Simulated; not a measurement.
# Simulated STM of Ni monolayer on Ta(100), started ferromagnetic, part 3 of 3

Wanted: filled- and empty-state images of Ni monolayer on Ta(100), started ferromagnetic.

Plane-wave DFT, PBE, built-in PAW (the session's first sound run).

So far. Step 2 (Relaxation): The work function of the upper face is 4.60 eV.

## 3. Band densities for the images (continued)

Level of this step: plane-wave DFT, PBE, built-in PAW; Tersoff-Hamann images.

Band density in the ca plane at fractional y = 0.000, with atoms of Ta and Ni within 0.2 Å of it.

Ten steps, logarithmic in the rise over the least value, from '0' (0.0 Å⁻³) to '9' (1.7 Å⁻³), each cell a mean:
```
01111243321222344431014886321000000000000000
11112333332223344432101333211000000000000000
11222222232223333332211111110000000000000000
22333222223333322223222111100000000000000000
34434322224443222233333211100000000000000000
44334422113332122233333321100000000000000000
44334322123443222233334321100000000000000000
23333322223443322233333211100000000000000000
12222222223233333332221111110000000000000000
11122233332223344432111122210000000000000000
01111343322222344432003554321000000000000000
00111232311222233431015997421000000000000000
```
Columns run along c (16.0 Å, from fractional 0.31 to 0.95 of the cell), rows up along a (4.7 Å). Atoms in or near the plane, at fractional coordinates: Ta at (0.34, 0.50), Ta at (0.41, 0.00), Ta at (0.47, 0.50), Ta at (0.54, 0.00), Ta at (0.61, 0.50), Ni at (0.65, 0.00).

Band density in the ca plane at fractional y = 0.000, with atoms of Ta and Ni within 0.2 Å of it.

Ten steps, logarithmic in the rise over the least value, from '0' (0.0 Å⁻³) to '9' (5.5 Å⁻³), each cell a mean:
```
01111233321111233321014785310000000000000000
01112233322222333321001332100000000000000000
11122222222222222221101111000000000000000000
12232222223333222222111110000000000000000000
23333221123343211122223110000000000000000000
33223321112332111122222210000000000000000000
33333321123333111122223210000000000000000000
23333221223333221222222110000000000000000000
11222222222222222222111110000000000000000000
11112233322222233321101121100000000000000000
01111333322112333331002564210000000000000000
01111232211111122320015996310000000000000000
```
Columns run along c (16.0 Å, from fractional 0.31 to 0.95 of the cell), rows up along a (4.7 Å). Atoms in or near the plane, at fractional coordinates: Ta at (0.34, 0.50), Ta at (0.41, 0.00), Ta at (0.47, 0.50), Ta at (0.54, 0.00), Ta at (0.61, 0.50), Ni at (0.65, 0.00).

By hand: a state at energy E under a flat barrier decays with κ = 0.512 √(barrier in eV) Å⁻¹. For the window at +0.2 V the mean barrier is 4.58 − (+0.10) = 4.48 eV, so κ = 1.08 Å⁻¹ for states at the zone centre; the fit gives 1.16 Å⁻¹. It is larger, as for states with momentum along the surface, which decay faster.

Over the biases and setpoints the corrugation runs from 0.035 to 0.39 Å.

## 4. The same run with other settings

A run with a changed input: it repeats the earlier run that gave the images with kpoints.mp_grid.grid from [14, 14, 1] to [3, 3, 1]; its output block differs too.

File input.yaml:

```yaml
crystal:
  lattice:
    - [4.6810468915, 0.0, 0.0]
    - [0.0, 4.6810468915, 0.0]
    - [0.0, 0.0, 25.0063058824]
  atoms:
    - { symbol: Ta, position: [0.0, 0.5, 0.3399142616] }
    - { symbol: Ta, position: [0.5, 0.0, 0.3399142616] }
    - { symbol: Ta, position: [0.0, 0.0, 0.4060975679] }
    - { symbol: Ta, position: [0.5, 0.5, 0.4060975679] }
    - { symbol: Ta, position: [0.0, 0.5, 0.471366741] }
    - { symbol: Ta, position: [0.5, 0.0, 0.471366741] }
    - { symbol: Ta, position: [0.0, 0.0, 0.5387636671] }
    - { symbol: Ta, position: [0.5, 0.5, 0.5387636671] }
    - { symbol: Ta, position: [0.0, 0.5, 0.6050777016] }
    - { symbol: Ta, position: [0.5, 0.0, 0.6050777016] }
    - { symbol: Ni, position: [0.0, 0.0, 0.6515034882], spin: 3.0 }
    - { symbol: Ni, position: [0.5, 0.5, 0.6515034882], spin: 3.0 }
magnetization:
  spin_polarized: true
kpoints:
  mp_grid: { grid: [3, 3, 1] }
hamiltonian:
  xc: pbe
scf:
  occupations: { method: fermi_dirac, width: 0.05 }
  convergence: { dr2_threshold: 1.0e-09 }
  n_extra_bands: 25
efield:
  axis: 3
  dipole_correction: true
  ramp_position: 0.97
  ramp_width: 0.06
output:
  band_densities: [{ e_range: [-0.7, 0] }, { e_range: [0, 0.7] }]
  write_potential: true
  write_density: true
  volumetric_format: npy
```

Run with:

```sh
> dft run input.yaml --threads 4 --pin off --max-ram 6144MiB --backend cpu --events-out ev --progress --plain --runs-dir out
```

Numbers of over 12 decimals in the logs are rounded to 6 here.

What it wrote:

```text
[...]
Crystal: 12 atoms, lattice volume = 547.943 Å³
Basis set: ecut = 420 eV, 10715 PW (Γ)
Bands: 108, of which v1, the nominal top of the filled ones, is band 83 counted from 1 (82 counted from 0)
Symmetry: 16 space group operations
k-points: 3 of 9
[...]
Starting moments: Σ|m| = 6 μB on 2 of 12 sites
[...]
SCF iter   1: F=—  HF=-111003.440917 eV  |F-HF|=—  |Δ(HF+E_count)|=         —  Δρ=5.02e-2 (↑5.02e-2 ↓4.78e-2)  dr2=1.32e2  dr2_m=9.73e0  M=0.598 μB ∫|m|=1.131 μB  β_m=0.35  ethr=3.10e-3  p=0.000 e·Å  D=5.23e-7 V/Å  ΔV_dip=-0.00 eV  dr2_dipole=6.16e0  V_vac-E_F(+/−)=7.25/7.25 eV  ⟨swp⟩=8.0  Hψ=2930  notcnv=0  defer=5
[...]
SCF iter  23: F=-110995.976190 eV  HF=-110995.976190 eV  |F-HF|=4.51e-10  |Δ(HF+E_count)|=  8.73e-11  Δρ=6.91e-8 (↑6.91e-8 ↓4.71e-8)  dr2=1.20e-10  dr2_m=4.92e-12  M=0.780 μB ∫|m|=0.785 μB  ethr=1.00e-12  p=-0.074 e·Å  D=-2.44e-2 V/Å  ΔV_dip=0.61 eV  dr2_dipole=1.23e-11  V_vac-E_F(+/−)=4.61/4.00 eV  ⟨swp⟩=13.5  Hψ=2623  notcnv=0
SCF 1 converged in 23 iterations: F = -110995.976190 eV  dr2 = 1.20e-10
[...]
SCF converged after 23 iterations
Magnetization: 0.7799 μB (83.3899 up, 82.6101 down)
Absolute magnetization: 0.7853 μB (∫|ρ↑−ρ↓|, with the PAW one-centre terms)
[...]
Per-site moments (μB) at R_I (Å): [(0.025494, 1.182449), (0.025494, 1.182449), (0.011895, 1.177031), (0.011895, 1.177031), (0.019573, 1.177031), (0.019573, 1.177031), (0.051263, 1.162923), (0.051263, 1.162923), (0.062394, 1.077709), (0.062394, 1.077709), (0.055878, 1.077709), (0.055878, 1.077709)]
Free energy (F): -110995.976190 eV
[...]
Internal energy: -110995.809311 eV  (E = F + TS)
E sigma→0 (E₀):  -110995.892751 eV
Entropy (-TS):   -0.166880 eV (-13.907 meV/atom)
Fermi energy:    4.394542 eV
Dipole field:    D = -0.024373 V/Å  (p = -0.073805 e·Å, saw-weighted, corrected)
Work function:   Φ+ = 4.6136 eV   Φ− = 4.0041 eV
[...]
--- Band table (eV; the first three rows and the last of 6) ---
  k-point 0 ↑: bands = [... 79 lower, 4.1646, 4.2308, 4.7876, 4.7876, 4.8305, 4.8305, 5.1748, 5.3596, ... 21 higher]
  k-point 1 ↑: bands = [... 79 lower, 3.6171, 3.8865, 3.9048, 4.0407, 4.3334, 4.3501, 4.6596, 4.6696, ... 21 higher]
  k-point 2 ↑: bands = [... 79 lower, 4.0833, 4.1938, 4.3407, 4.3737, 4.4113, 4.4792, 4.7658, 4.8360, ... 21 higher]
  k-point 2 ↓: bands = [... 79 lower, 4.1182, 4.2338, 4.4105, 4.4410, 4.4488, 4.5064, 4.8122, 4.8948, ... 21 higher]
--- Band densities, each state counted as filled ---
  window                                       electrons  max residual (eV)  cut levels
  e_range: [-0.7, 0]                 4.777778 + 3.111111             2.2e-6           0
  e_range: [0, 0.7]                  5.333333 + 7.111111             1.1e-4           0
```

Run time: 47 s. Hardware: 4 threads of Arm Neoverse N1, shared host; peak memory 1.5 GiB.

```tsv
quantity	this run	earlier run	difference
work function, upper face (eV)	4.614	4.576	0.037
work function, lower face (eV)	4.004	3.994	0.0098
dipole along the normal (e·Å)	-0.07380	-0.07046	-0.0033
total moment (μB)	0.7799	-4.90e-5	0.78
decay constant at -0.7 V (Å⁻¹)	1.149	1.134	0.014
corrugation at -0.7 V, setpoint from 2.5 Å (Å)	0.3036	0.2722	0.031
corrugation at -0.7 V, setpoint from 2.5 Å, polarised tip (Å)	0.2824	0.2722	0.010
decay constant at +0.7 V (Å⁻¹)	1.159	1.172	-0.014
corrugation at +0.7 V, setpoint from 2.5 Å (Å)	0.3597	0.3944	-0.035
```

What moves beyond 0.01 in its unit (for the dipole 0.5 % and 5e-5 e·Å, for corrugations under 0.1 Å a tenth of their size): total moment (+0.78 μB), dipole along the normal (-0.00335 e·Å), work function, upper face (+0.0375 eV), corrugation at +0.7 V, setpoint from 2.5 Å (-0.0347 Å) and corrugation at -0.7 V, setpoint from 2.5 Å (+0.0314 Å), among others.

The change shows in the results, which are not taken further.

## 5. Varying the input: scf.occupations.method = "methfessel_paxton"

Another changed input: it repeats the earlier run that gave the images with scf.occupations.method from fermi_dirac to methfessel_paxton; its output block differs too.

Changes to input.yaml since step 4:

```diff
@@ -21,3 +21,3 @@
 kpoints:
-  mp_grid: { grid: [3, 3, 1] }
+  mp_grid: { grid: [14, 14, 1] }
 hamiltonian:
@@ -25,3 +25,3 @@
 scf:
-  occupations: { method: fermi_dirac, width: 0.05 }
+  occupations: { method: methfessel_paxton, width: 0.05 }
   convergence: { dr2_threshold: 1.0e-09 }
```

What it wrote:

```text
[...]
Crystal: 12 atoms, lattice volume = 547.943 Å³
Basis set: ecut = 420 eV, 10715 PW (Γ)
Bands: 108, of which v1, the nominal top of the filled ones, is band 83 counted from 1 (82 counted from 0)
Symmetry: 16 space group operations
k-points: 36 of 196
[...]
Starting moments: Σ|m| = 6 μB on 2 of 12 sites
[...]
SCF iter   1: F=—  HF=-111003.732877 eV  |F-HF|=—  |Δ(HF+E_count)|=         —  Δρ=4.99e-2 (↑4.99e-2 ↓4.64e-2)  dr2=1.26e2  dr2_m=9.31e0  M=0.776 μB ∫|m|=1.157 μB  β_m=0.37  ethr=3.10e-3  p=0.000 e·Å  D=5.23e-7 V/Å  ΔV_dip=-0.00 eV  dr2_dipole=2.64e0  V_vac-E_F(+/−)=7.33/7.33 eV  ⟨swp⟩=8.3  Hψ=35445  notcnv=0  defer=118
[...]
SCF iter  11: F=—  HF=-110996.115192 eV  |F-HF|=—  |Δ(HF+E_count)|=         —  Δρ=2.92e-5 (↑2.77e-5 ↓2.92e-5)  dr2=6.60e-5  dr2_m=1.65e-7  M=-0.004 μB ∫|m|=0.006 μB  β_m=0.91  ethr=2.03e-8  p=-0.067 e·Å  D=-2.20e-2 V/Å  ΔV_dip=0.55 eV  dr2_dipole=9.03e-6  V_vac-E_F(+/−)=4.55/4.00 eV  ⟨swp⟩=2.4  Hψ=11785  notcnv=0  defer=1181
[...]
iteration 11: the input's own smearing fills from here on; a Gaussian of 0.05 eV has filled iterations ahead of it
SCF iter  12: F=—  HF=-110996.115187 eV  |F-HF|=—  |Δ(HF+E_count)|=   4.68e-6  S|Δr|=    0.00e0  Δρ=1.40e-5 (↑1.38e-5 ↓1.40e-5)  dr2=2.10e-5  dr2_m=7.43e-8  M=-0.003 μB ∫|m|=0.004 μB  β_m=0.85  ethr=2.03e-8  p=-0.067 e·Å  D=-2.21e-2 V/Å  ΔV_dip=0.55 eV  dr2_dipole=1.04e-5  V_vac-E_F(+/−)=4.55/4.00 eV  ⟨swp⟩=2.0  Hψ=9066  notcnv=0  defer=1181
[...]
SCF iter  20: F=-110996.115188 eV  HF=-110996.115188 eV  |F-HF|=4.22e-10  |Δ(HF+E_count)|=  1.89e-10  S|Δr|=    0.00e0  Δρ=1.43e-7 (↑1.02e-7 ↓1.43e-7)  dr2=4.30e-10  dr2_m=7.54e-12  M=0.000 μB ∫|m|=0.000 μB  ethr=1.00e-12  p=-0.066 e·Å  D=-2.19e-2 V/Å  ΔV_dip=0.55 eV  dr2_dipole=1.91e-11  V_vac-E_F(+/−)=4.55/4.00 eV  ⟨swp⟩=15.1  Hψ=36880  notcnv=0
SCF 1 converged in 20 iterations: F = -110996.115188 eV  dr2 = 4.30e-10
[...]
this state was not tested for a lower state beside it, because cold or Methfessel-Paxton smearing, or corrected tetrahedra, fill the levels in a way that the test cannot read (fill_not_monotonic; see scf.lower_state_search)
SCF converged after 20 iterations
Magnetization: 0.0000 μB (83.0000 up, 83.0000 down)
Absolute magnetization: 0.0000 μB (∫|ρ↑−ρ↓|, with the PAW one-centre terms)
[...]
Per-site moments (μB) at R_I (Å): [(-9.420228352670105e-7, 1.182449), (-9.420228352670104e-7, 1.182449), (4.1650658450717846e-7, 1.177031), (4.1650658450717846e-7, 1.177031), (7.285820181949565e-7, 1.177031), (7.285820181949565e-7, 1.177031), (7.385131613485862e-7, 1.162923), (7.385131613485863e-7, 1.162923), (2.714644377645701e-6, 1.077709), (2.714644377645701e-6, 1.077709), (1.0661430729135894e-6, 1.077709), (1.0661430729135894e-6, 1.077709)]
Free energy (F): -110996.115188 eV
[...]
Internal energy: -110996.114820 eV  (E = F + TS)
E sigma→0 (E₀):  -110996.115096 eV
Entropy (-TS):   -0.000368 eV (-0.031 meV/atom)
Fermi energy:    4.398081 eV
Dipole field:    D = -0.021892 V/Å  (p = -0.066291 e·Å, saw-weighted, corrected)
Work function:   Φ+ = 4.5490 eV   Φ− = 4.0016 eV
[...]
--- Band table (eV; the first three rows and the last of 72) ---
  k-point 0 ↑: bands = [... 79 lower, 4.2264, 4.2960, 4.8692, 4.8692, 4.8858, 4.8858, 5.2530, 5.4002, ... 21 higher]
  k-point 1 ↑: bands = [... 79 lower, 4.2099, 4.2771, 4.7823, 4.7873, 4.8920, 4.8933, 5.2719, 5.3038, ... 21 higher]
  k-point 2 ↑: bands = [... 79 lower, 4.1459, 4.1945, 4.5810, 4.6196, 4.8353, 4.8956, 4.9632, 5.1932, ... 21 higher]
  k-point 35 ↓: bands = [... 79 lower, 4.2719, 4.2824, 4.2824, 4.5578, 4.5578, 4.6138, 4.6138, 5.1653, ... 21 higher]
--- Band densities, each state counted as filled ---
  window                                       electrons  max residual (eV)  cut levels
  e_range: [-0.7, 0]                 5.076531 + 5.076531             3.7e-6           0
  e_range: [0, 0.7]                  5.571429 + 5.571429             4.8e-4           0
```

Elapsed: 7.7 min, on 4 threads; peak memory 4.5 GiB.

This step gave:

- energy at zero smearing: -110996.1151 eV
- work function, upper face: 4.549 eV
- work function, lower face: 4.002 eV
- dipole along the normal: -0.06629 e·Å
- decay constant at -0.7 V: 1.132 Å⁻¹
- decay constant at +0.7 V: 1.170 Å⁻¹
- step between the vacuum levels: 0.5474 eV

Tip height over the top atom over a1 and a2. Constant current at the density 1.139e-03 e/Å^3, sample bias -0.7 V.

Ten even steps from '_' (2.36 Å) to '@' (2.63 Å):
```
@@@@%%**++--..______..--++**%%@@
%%%%##**==--::......::--==**##%%
##****++==--------------==++****
++++==========++++++==========++
--------==++****##****++==------
....::--==**##%%%%%%##**==--::..
____..--++**%%@@@@@@%%**++--..__
____..--++##%%@@@@@@%%##++--..__
____..--++**%%@@@@@@%%**++--..__
....::--==**##%%%%%%##**==--::..
--------==++****##****++==------
++++==========++++++==========++
##****++==--------------==++****
%%%%##**==--::......::--==**##%%
@@@@%%**++--..______..--++**%%@@
@@@@%%##++--..______..--++##%%@@
```
Columns: a1 from 0 to 0.938; rows upwards: a2 from 0 to 0.938.

Tip height over the top atom over a1 and a2. Constant current at the density 1.139e-03 e/Å^3, sample bias -0.7 V, tip polarisation 0.4 along the up spin.

Values in Å, 16 rows by 16 columns:
```
2.62 2.61 2.58 2.54 2.49 2.44 2.40 2.38 2.37 2.38 2.40 2.44 2.49 2.54 2.58 2.61
2.59 2.58 2.56 2.53 2.49 2.45 2.42 2.40 2.40 2.40 2.42 2.45 2.49 2.53 2.56 2.58
2.55 2.54 2.53 2.50 2.48 2.46 2.45 2.44 2.44 2.44 2.45 2.46 2.48 2.50 2.53 2.54
2.50 2.49 2.49 2.48 2.48 2.48 2.49 2.49 2.50 2.49 2.49 2.48 2.48 2.48 2.49 2.49
2.44 2.44 2.45 2.46 2.48 2.50 2.53 2.54 2.55 2.54 2.53 2.50 2.48 2.46 2.45 2.44
2.40 2.40 2.42 2.45 2.49 2.53 2.56 2.58 2.59 2.58 2.56 2.53 2.49 2.45 2.42 2.40
2.37 2.38 2.40 2.44 2.49 2.54 2.58 2.61 2.62 2.61 2.58 2.54 2.49 2.44 2.40 2.38
2.36 2.37 2.40 2.44 2.50 2.55 2.59 2.62 2.63 2.62 2.59 2.55 2.50 2.44 2.40 2.37
2.37 2.38 2.40 2.44 2.49 2.54 2.58 2.61 2.62 2.61 2.58 2.54 2.49 2.44 2.40 2.38
2.40 2.40 2.42 2.45 2.49 2.53 2.56 2.58 2.59 2.58 2.56 2.53 2.49 2.45 2.42 2.40
2.44 2.44 2.45 2.46 2.48 2.50 2.53 2.54 2.55 2.54 2.53 2.50 2.48 2.46 2.45 2.44
2.50 2.49 2.49 2.48 2.48 2.48 2.49 2.49 2.50 2.49 2.49 2.48 2.48 2.48 2.49 2.49
2.55 2.54 2.53 2.50 2.48 2.46 2.45 2.44 2.44 2.44 2.45 2.46 2.48 2.50 2.53 2.54
2.59 2.58 2.56 2.53 2.49 2.45 2.42 2.40 2.40 2.40 2.42 2.45 2.49 2.53 2.56 2.58
2.62 2.61 2.58 2.54 2.49 2.44 2.40 2.38 2.37 2.38 2.40 2.44 2.49 2.54 2.58 2.61
2.63 2.62 2.59 2.55 2.50 2.44 2.40 2.37 2.36 2.37 2.40 2.44 2.50 2.55 2.59 2.62
```
Columns: a1 from 0 to 0.938; rows upwards: a2 from 0 to 0.938.

Tip height over the top atom over a1 and a2. Constant current at the density 1.177e-03 e/Å^3, sample bias +0.7 V.

Ten even steps from '0' (2.27 Å) to '9' (2.66 Å):
```
9987532101235789
8876543212345678
7766544333445667
5555555555555555
3344566777665443
1234567888765432
0123578999875321
0013578999875310
0123578999875321
1234567888765432
3344566777665443
5555555555555555
7766544333445667
8876543212345678
9987532101235789
9987531000135789
```
Columns: a1 from 0 to 0.938; rows upwards: a2 from 0 to 0.938.

Tip height over the top atom over a1 and a2. Constant current at the density 1.177e-03 e/Å^3, sample bias +0.7 V, tip polarisation 0.4 along the up spin.

Values in Å, 16 rows by 16 columns:
```
2.65 2.64 2.61 2.56 2.49 2.42 2.35 2.31 2.29 2.31 2.35 2.42 2.49 2.56 2.61 2.64
2.62 2.61 2.58 2.54 2.49 2.43 2.39 2.35 2.34 2.35 2.39 2.43 2.49 2.54 2.58 2.61
2.56 2.56 2.54 2.51 2.48 2.45 2.43 2.42 2.42 2.42 2.43 2.45 2.48 2.51 2.54 2.56
2.50 2.49 2.49 2.48 2.48 2.48 2.49 2.49 2.50 2.49 2.49 2.48 2.48 2.48 2.49 2.49
2.42 2.42 2.43 2.45 2.48 2.51 2.54 2.56 2.56 2.56 2.54 2.51 2.48 2.45 2.43 2.42
2.34 2.35 2.39 2.43 2.49 2.54 2.58 2.61 2.62 2.61 2.58 2.54 2.49 2.43 2.39 2.35
2.29 2.31 2.35 2.42 2.49 2.56 2.61 2.64 2.65 2.64 2.61 2.56 2.49 2.42 2.35 2.31
2.27 2.29 2.34 2.42 2.50 2.56 2.62 2.65 2.66 2.65 2.62 2.56 2.50 2.42 2.34 2.29
2.29 2.31 2.35 2.42 2.49 2.56 2.61 2.64 2.65 2.64 2.61 2.56 2.49 2.42 2.35 2.31
2.34 2.35 2.39 2.43 2.49 2.54 2.58 2.61 2.62 2.61 2.58 2.54 2.49 2.43 2.39 2.35
2.42 2.42 2.43 2.45 2.48 2.51 2.54 2.56 2.56 2.56 2.54 2.51 2.48 2.45 2.43 2.42
2.50 2.49 2.49 2.48 2.48 2.48 2.49 2.49 2.50 2.49 2.49 2.48 2.48 2.48 2.49 2.49
2.56 2.56 2.54 2.51 2.48 2.45 2.43 2.42 2.42 2.42 2.43 2.45 2.48 2.51 2.54 2.56
2.62 2.61 2.58 2.54 2.49 2.43 2.39 2.35 2.34 2.35 2.39 2.43 2.49 2.54 2.58 2.61
2.65 2.64 2.61 2.56 2.49 2.42 2.35 2.31 2.29 2.31 2.35 2.42 2.49 2.56 2.61 2.64
2.66 2.65 2.62 2.56 2.50 2.42 2.34 2.29 2.27 2.29 2.34 2.42 2.50 2.56 2.62 2.65
```
Columns: a1 from 0 to 0.938; rows upwards: a2 from 0 to 0.938.

```tsv
quantity	this run	earlier run	difference
work function, upper face (eV)	4.549	4.576	-0.027
work function, lower face (eV)	4.002	3.994	0.0074
dipole along the normal (e·Å)	-0.06629	-0.07046	0.0042
decay constant at -0.7 V (Å⁻¹)	1.132	1.134	-0.0025
corrugation at -0.7 V, setpoint from 2.5 Å (Å)	0.2726	0.2722	4.4e-4
corrugation at -0.7 V, setpoint from 2.5 Å, polarised tip (Å)	0.2726	0.2722	4.4e-4
decay constant at +0.7 V (Å⁻¹)	1.170	1.172	-0.0024
corrugation at +0.7 V, setpoint from 2.5 Å (Å)	0.3959	0.3944	0.0015
```

What moves beyond 0.01 in its unit (for the dipole 0.5 % and 5e-5 e·Å, for corrugations under 0.1 Å a tenth of their size): dipole along the normal (+0.00417 e·Å) and work function, upper face (-0.0271 eV).

## 6. What came out

| Property | Result |
| --- | --- |
| work function | 4.58 eV |
| filled states, sample bias -0.2 V, setpoint the mean density at 2.5 Å | corrugation 0.16 Å, highest over Ni |
| filled states, sample bias -0.2 V, setpoint the mean density at 4 Å | corrugation 0.035 Å, highest over Ni |
| filled states, sample bias -0.7 V, setpoint the mean density at 2.5 Å | corrugation 0.27 Å, highest over Ni |
| filled states, sample bias -0.7 V, setpoint the mean density at 4 Å | corrugation 0.067 Å, highest over Ni |
| filled states, sample bias -1.5 V, setpoint the mean density at 2.5 Å | corrugation 0.28 Å, highest over Ni |
| filled states, sample bias -1.5 V, setpoint the mean density at 4 Å | corrugation 0.066 Å, highest over Ni |
| empty states, sample bias +0.2 V, setpoint the mean density at 2.5 Å | corrugation 0.25 Å, highest over Ni |
| empty states, sample bias +0.2 V, setpoint the mean density at 4 Å | corrugation 0.077 Å, highest over Ni |
| empty states, sample bias +0.7 V, setpoint the mean density at 2.5 Å | corrugation 0.39 Å, highest over Ni |
| empty states, sample bias +0.7 V, setpoint the mean density at 4 Å | corrugation 0.16 Å, highest over Ni |
| empty states, sample bias +1.5 V, setpoint the mean density at 2.5 Å | corrugation 0.27 Å, highest over Ni |
| empty states, sample bias +1.5 V, setpoint the mean density at 4 Å | corrugation 0.088 Å, highest over Ni |

In words: The bright spots lie over Ni in the filled states and over Ni in the empty states, with corrugations from 0.035 to 0.39 Å. Between 3 and 5 Å the density falls as exp(−2κz) with κ from 1.13 to 1.19 Å⁻¹, so the current drops by a factor of 9.7 to 11 per ångström. The Tersoff-Hamann model takes an s-wave tip and leaves out forces between tip and sample. Images nearer than 3 Å are at the edge of what it can describe. The in-plane cell was held at the value typed in, not relaxed. The magnetic order is the one reached from the typed start; other orders were not compared. Spin-orbit coupling is left out, which matters for the bands of elements this heavy.

[Logs are printed without paths, hosts, clocks, repeated set-up lines and the standing remarks that a program may print on its own settings, such as how far it seeks lower states.]

[Hosts, paths, dates, database ids (printed as entryN), source tags and the programs' standing remarks are cut or masked in the printed files.]
